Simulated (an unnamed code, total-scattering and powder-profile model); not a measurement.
## The PDF of Cd3Cu

Space group Pm-3m (no. 221), a = 4.2616 Å.

| site | atom | x | y | z |
| --- | --- | --- | --- | --- |
| 3c | Cd | 1/2 | 1/2 | 0 |
| 1a | Cu | 0 | 0 | 0 |

The structure is made up (other elements in a known structure type) and was relaxed with DFT (PBE) in that symmetry; it need not be stable.

Simulated PDF in the usual small-box form: Gaussian pair peaks weighted by bi bj/⟨b⟩² (atomic numbers for X-rays), the baseline −4πρ₀r, resolution damping and a Fourier cut at Qmax. Settings: X-ray weights (bi = Z), Uiso Cd 0.0099, Cu 0.0129 Å², Qmax 35 Å⁻¹, Qdamp 0.02 Å⁻¹, Qbroad 0.02 Å⁻¹, δ₂ 2 Å², r up to 8.0 Å.

Q: Where are the maxima of G(r), and which pairs make the first ones?

| maximum (Å) | G (Å⁻²) | heaviest pairs near it |
| --- | --- | --- |
| 3.01 | 10.3 | Cd–Cd 3.013 Å, 8 per Cd on average; Cd–Cu 3.013 Å, 4 per Cd on average |
| 4.26 | 1.5 | Cd–Cd 4.262 Å, 6 per Cd on average |

Weights bi bj/⟨b⟩² an atom pair: Cd–Cd 1.23, Cd–Cu 0.74, Cu–Cu 0.45.

Maxima of clear prominence from the shortest distance on, r in Å (G in Å⁻²): 3.01 (10.3), 4.26 (1.5), 5.22 (9.5), 6.02 (2.0), 6.74 (5.4), 7.38 (-1.6).

Partial contributions at the maxima (each with its share of the baseline):

| r (Å) | Cd-Cd | Cd-Cu | Cu-Cu |
| --- | --- | --- | --- |
| 3.00 | 6.4 | 3.9 | -0.1 |
| 4.25 | 2.0 | -0.8 | 0.3 |
| 5.20 | 5.8 | 3.7 | -0.1 |
| 6.00 | 2.5 | -1.1 | 0.4 |
| 6.75 | 3.2 | 2.3 | -0.1 |
| 7.40 | -0.5 | -1.3 | 0.2 |

Cost of the run (unnamed code, cell relaxation, PBE, spin-polarised, Cd3Cu, 4 atoms, k-mesh 6×6×6, cutoff 420 eV): 7.1 s of wall time on 4 threads of Arm Neoverse V2, shared host.

[A formula made up here can match a known compound.]
